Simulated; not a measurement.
# Simulated STM of Cu(110)-(1x2)-H, longbridge site, part 3 of 3

Wanted: filled- and empty-state images of Cu(110)-(1x2)-H, longbridge site.

Plane-wave DFT, PBE, built-in PAW (the session's first sound run).

So far. Step 2 (Relaxing the slab): The work function of the upper face is 4.19 eV. Step 3 (Images and spectra): Over the biases and setpoints the corrugation runs from 0.15 to 0.59 Å.

## 4. A changed input

Level of this step: plane-wave DFT, PBE, built-in PAW; Tersoff-Hamann images.

A run with a changed input: it repeats the earlier run that gave the images with kpoints.mp_grid.grid from [8, 24, 1] to [2, 6, 1]; its output block differs too.

input.yaml reads:

```yaml
crystal:
  lattice:
    - [7.22, 0.0, 0.0]
    - [0.0, 2.5526554801, 0.0]
    - [0.0, 0.0, 22.6053109602]
  atoms:
    - { symbol: Cu, position: [0.0, 0.0, 0.3760178312] }
    - { symbol: Cu, position: [0.5, 0.0, 0.3760178312] }
    - { symbol: Cu, position: [0.25, 0.5, 0.4324792416] }
    - { symbol: Cu, position: [0.75, 0.5, 0.4324792416] }
    - { symbol: Cu, position: [0.002196805, 0.0, 0.4881192091] }
    - { symbol: Cu, position: [0.497803195, 0.0, 0.4881192091] }
    - { symbol: Cu, position: [0.25, 0.5, 0.551216927] }
    - { symbol: Cu, position: [0.75, 0.5, 0.5454451712] }
    - { symbol: Cu, position: [-0.0116504888, 0.0, 0.59968739] }
    - { symbol: Cu, position: [0.5116504888, 0.0, 0.59968739] }
    - { symbol: H, position: [0.25, 0.0, 0.6063939277] }
kpoints:
  mp_grid: { grid: [2, 6, 1] }
hamiltonian:
  xc: pbe
scf:
  occupations: { method: fermi_dirac, width: 0.05 }
  convergence: { dr2_threshold: 1.0e-09 }
  n_extra_bands: 23
efield:
  axis: 3
  dipole_correction: true
  ramp_position: 0.97
  ramp_width: 0.06
output:
  band_densities: [{ e_range: [-1.0, 0] }, { e_range: [0, 1.0] }]
  write_potential: true
  write_density: true
  volumetric_format: npy
basis:
  ecutwfc: "600 eV"
```

Command:

```bash
$ dft run input.yaml --threads 4 --pin off --max-ram 6144MiB --backend cpu --events-out ev --progress --plain --runs-dir out
```

Numbers of over 12 decimals in the logs are rounded to 6 here.

Output:

```text
[...]
Crystal: 11 atoms, lattice volume = 416.620 Å³
Basis set: ecut = 600 eV, 13893 PW (Γ)
Bands: 119, of which v1, the nominal top of the filled ones, is band 96 counted from 1 (95 counted from 0)
Symmetry: 4 space group operations
[...]
k-points: 8 of 12
[...]
SCF iter   1: F=—  HF=-66264.011256 eV  |F-HF|=—  |Δ(HF+E_count)|=         —  Δρ=2.80e-3  dr2=1.42e-1  ethr=1.77e-3  p=0.021 e·Å  D=8.93e-3 V/Å  ΔV_dip=-0.20 eV  dr2_dipole=3.18e-2  V_vac-E_F(+/−)=3.94/4.15 eV  ⟨swp⟩=7.4  Hψ=3966  notcnv=0  defer=62
[...]
SCF iter  13: F=-66264.011543 eV  HF=-66264.011543 eV  |F-HF|=1.95e-9  |Δ(HF+E_count)|=   8.50e-9  Δρ=2.58e-7  dr2=2.18e-10  ethr=1.00e-12  p=0.002 e·Å  D=7.65e-4 V/Å  ΔV_dip=-0.02 eV  dr2_dipole=8.78e-12  V_vac-E_F(+/−)=4.09/4.11 eV  ⟨swp⟩=18.4  Hψ=4384  notcnv=0
SCF 1 converged in 13 iterations: F = -66264.011543 eV  dr2 = 2.18e-10
[...]
SCF converged after 13 iterations
Free energy (F): -66264.011543 eV
[...]
Internal energy: -66263.991165 eV  (E = F + TS)
E sigma→0 (E₀):  -66264.001354 eV
Entropy (-TS):   -0.020378 eV (-1.853 meV/atom)
Fermi energy:    1.939483 eV
Dipole field:    D = 0.000763 V/Å  (p = 0.001756 e·Å, saw-weighted, corrected)
Work function:   Φ+ = 4.0916 eV   Φ− = 4.1088 eV
[...]
--- Band table (eV; the first three rows and the last of 8) ---
  k-point 0: bands = [... 92 lower, 0.3030, 0.3103, 0.3620, 0.4205, 0.5556, 1.1837, 2.1836, 2.6577, ... 19 higher]
  k-point 1: bands = [... 92 lower, 0.3613, 0.3926, 0.7127, 1.0020, 1.1676, 2.5136, 2.8497, 3.1830, ... 19 higher]
  k-point 2: bands = [... 92 lower, 0.8204, 0.9475, 1.6570, 2.2821, 2.4466, 4.3072, 4.6496, 4.7558, ... 19 higher]
  k-point 7: bands = [... 92 lower, 1.8537, 1.9854, 2.6324, 3.2362, 3.2831, 3.4030, 4.7893, 4.8531, ... 19 higher]
--- Band densities, each state counted as filled ---
  window                                       electrons  max residual (eV)  cut levels
  e_range: [-1, 0]                              3.333333             8.0e-7           0
  e_range: [0, 1]                               4.166667             4.3e-4           0
```

Wall time 7.6 s (4 threads of AMD EPYC 9B45 (Zen 5), shared host); peak memory 2.1 GiB; 28 s of CPU time.

```tsv
quantity	this run	earlier run	difference
work function, upper face (eV)	4.092	4.192	-0.100
dipole along the normal (e·Å)	0.001756	0.005471	-0.0037
decay constant at -1 V (Å⁻¹)	1.231	1.230	0.0014
corrugation at -1 V, setpoint from 3 Å (Å)	0.4694	0.5524	-0.083
decay constant at +1 V (Å⁻¹)	0.9787	0.9779	8.2e-4
corrugation at +1 V, setpoint from 3 Å (Å)	0.4339	0.3419	0.092
```

What moves beyond 0.01 in its unit (for the dipole 0.5 % and 5e-5 e·Å, for corrugations under 0.1 Å a tenth of their size): dipole along the normal (-0.00371 e·Å), work function, upper face (-0.1 eV), corrugation at +1 V, setpoint from 3 Å (+0.0921 Å) and corrugation at -1 V, setpoint from 3 Å (-0.083 Å).

The change shows in the results, which are not taken further.

## 5. The same run with other settings

An input spoilt on purpose, to show how the run answers: it repeats the earlier run that gave the images with efield.amplitude to 3.0, and scf.max_iter set to 80; its output block differs too.

input.yaml: that of step 4 with these lines changed.

```diff
@@ -18,3 +18,3 @@
 kpoints:
-  mp_grid: { grid: [2, 6, 1] }
+  mp_grid: { grid: [8, 24, 1] }
 hamiltonian:
@@ -25,2 +25,3 @@
   n_extra_bands: 23
+  max_iter: 80
 efield:
@@ -30,2 +31,3 @@
   ramp_width: 0.06
+  amplitude: 3.0
 output:
```

Output:

```text
[...]
Crystal: 11 atoms, lattice volume = 416.620 Å³
Basis set: ecut = 600 eV, 13893 PW (Γ)
Bands: 119, of which v1, the nominal top of the filled ones, is band 96 counted from 1 (95 counted from 0)
Symmetry: 4 space group operations
[...]
k-points: 65 of 192
[...]
SCF iter   1: F=—  HF=-66276.017767 eV  |F-HF|=—  |Δ(HF+E_count)|=         —  Δρ=1.19e-1  dr2=5.29e1  ethr=3.10e-3  p=2.836 e·Å  D=1.23e0 V/Å  ΔV_dip=-27.84 eV  dr2_dipole=5.37e0  V_vac-E_F(+/−)=24.33/2.23 eV  ⟨swp⟩=12.5  Hψ=49948  notcnv=0  defer=628
[...]
SCF iter  20: F=-66267.721170 eV  HF=-66267.721170 eV  |F-HF|=9.90e-10  |Δ(HF+E_count)|=   1.25e-9  Δρ=2.87e-7  dr2=5.09e-10  ethr=1.00e-12  p=2.512 e·Å  D=1.09e0 V/Å  ΔV_dip=-24.67 eV  dr2_dipole=7.85e-12  V_vac-E_F(+/−)=24.12/-0.43 eV  ⟨swp⟩=19.7  Hψ=50160  notcnv=0
WARN: efield: at this solve's end the planar-averaged density reaches 2.19e-3 e/Å³ inside the ramp window [0.9258, 0.2207] (bound 1e-5 e/Å³); the window's nearer edge stands 3.51 Å from this solve's nearest atom along the axis. Its free energy, forces, stress, dipole, levels and responses can be off, and this figure does not tell by how much. The cell may have no vacuum along `efield.axis`. A short vacuum, a low `basis.ecutwfc` or `basis.ecutrho_ratio` and negative occupations (`scf.occupations.method`) can put density there. See the manual's quickstart, § The vacuum guard
SCF 1 converged in 20 iterations: F = -66267.721170 eV  dr2 = 5.09e-10
[...]
SCF converged after 20 iterations
Free energy (F): -66267.721170 eV
[...]
Internal energy: -66267.688227 eV  (E = F + TS)
E sigma→0 (E₀):  -66267.704698 eV
Entropy (-TS):   -0.032944 eV (-2.995 meV/atom)
Fermi energy:    0.431634 eV
Dipole field:    D = 1.091117 V/Å  (p = 2.512172 e·Å, saw-weighted, corrected)
Work function:   not extracted (applied field tilts the vacuum); planar V_es + V_field profile in the machine report
[...]
Vacuum region:   at the solve's end the planar-averaged density reaches 2.19e-3 e/Å³ inside the ramp window [0.9258, 0.2207] (bound 1e-5 e/Å³)
[...]
--- Band table (eV; the first three rows and the last of 65) ---
  k-point 0: bands = [... 92 lower, -1.0963, -1.0677, -1.0318, -0.9665, -0.8458, -0.2731, 0.4320, 1.1119, ... 19 higher]
  k-point 1: bands = [... 92 lower, -1.0611, -1.0147, -1.0055, -0.9598, -0.7995, -0.1258, 0.4734, 1.1548, ... 19 higher]
  k-point 2: bands = [... 92 lower, -1.0737, -1.0229, -0.9058, -0.7927, -0.6588, 0.1896, 0.6033, 1.2784, ... 19 higher]
  k-point 64: bands = [... 92 lower, 0.4705, 0.5914, 1.2613, 1.9178, 1.9533, 2.0169, 3.4365, 3.4817, ... 19 higher]
--- Band densities, each state counted as filled ---
  window                                       electrons  max residual (eV)  cut levels
  e_range: [-1, 0]                              3.625000             4.9e-6           0
  e_range: [0, 1]                               3.604167             4.8e-4           0
```

The job ended after 1.8 min (4 threads; peak memory 5.6 GiB; 7 min of CPU time).

```tsv
quantity	this run	earlier run	difference
dipole along the normal (e·Å)	2.512	0.005471	2.5
decay constant at -1 V (Å⁻¹)	2.055	1.230	0.83
corrugation at -1 V, setpoint from 3 Å (Å)	0.2925	0.5524	-0.26
decay constant at +1 V (Å⁻¹)	1.940	0.9779	0.96
corrugation at +1 V, setpoint from 3 Å (Å)	0.3004	0.3419	-0.041
```

The applied field differs between the two, so the dipoles differ in any case.

Besides the dipole, what moves beyond 0.01 in its unit (for the dipole 0.5 % and 5e-5 e·Å, for corrugations under 0.1 Å a tenth of their size): decay constant at +1 V (+0.962 Å⁻¹), decay constant at -1 V (+0.825 Å⁻¹), corrugation at -1 V, setpoint from 3 Å (-0.26 Å) and corrugation at +1 V, setpoint from 3 Å (-0.0414 Å).

In so strong a field the program warns of density in the ramp of the sawtooth; these numbers are not the system's.

## 6. Summary of results

```yaml
work_function: 4.19 eV
filled_states_sample_bias_minus_0p3_v_setpoint_the_mean_density_at_3_a: corrugation 0.55 Å, highest over Cu
filled_states_sample_bias_minus_0p3_v_setpoint_the_mean_density_at_5_a: corrugation 0.49 Å, highest 1.3 Å off the nearest upper atom (Cu)
filled_states_sample_bias_minus_1_v_setpoint_the_mean_density_at_3_a: corrugation 0.55 Å, highest over Cu
filled_states_sample_bias_minus_1_v_setpoint_the_mean_density_at_5_a: corrugation 0.45 Å, highest 1.3 Å off the nearest upper atom (Cu)
filled_states_sample_bias_minus_2_v_setpoint_the_mean_density_at_3_a: corrugation 0.38 Å, highest over Cu
filled_states_sample_bias_minus_2_v_setpoint_the_mean_density_at_5_a: corrugation 0.24 Å, highest 1.3 Å off the nearest upper atom (Cu)
empty_states_sample_bias_plus_0p3_v_setpoint_the_mean_density_at_3_a: corrugation 0.59 Å, highest over Cu
empty_states_sample_bias_plus_0p3_v_setpoint_the_mean_density_at_5_a: corrugation 0.45 Å, highest 1.4 Å off the nearest upper atom (Cu)
empty_states_sample_bias_plus_1_v_setpoint_the_mean_density_at_3_a: corrugation 0.34 Å, highest over Cu
empty_states_sample_bias_plus_1_v_setpoint_the_mean_density_at_5_a: corrugation 0.15 Å, highest 1.4 Å off the nearest upper atom (Cu)
empty_states_sample_bias_plus_2_v_setpoint_the_mean_density_at_3_a: corrugation 0.47 Å, highest over Cu
empty_states_sample_bias_plus_2_v_setpoint_the_mean_density_at_5_a: corrugation 0.16 Å, highest 1.0 Å off the nearest upper atom (Cu)
```

What this shows: The bright spots lie over Cu or, by bias and height, over a site between the upper atoms in the filled states and over Cu or, by bias and height, over a site between the upper atoms or, by bias and height, over a point to the side of Cu in the empty states, with corrugations from 0.15 to 0.59 Å. Between 3 and 5 Å the density falls as exp(−2κz) with κ from 0.98 to 1.25 Å⁻¹, so the current drops by a factor of 7.1 to 12 per ångström. The Tersoff-Hamann model takes an s-wave tip and leaves out forces between tip and sample. The in-plane cell was held at the value typed in, not relaxed.

[Logs are printed without paths, hosts, clocks, repeated set-up lines and the standing remarks that a program may print on its own settings, such as how far it seeks lower states.]

[Hosts, paths, dates, database ids (printed as entryN), source tags and the programs' standing remarks are cut or masked in the printed files.]
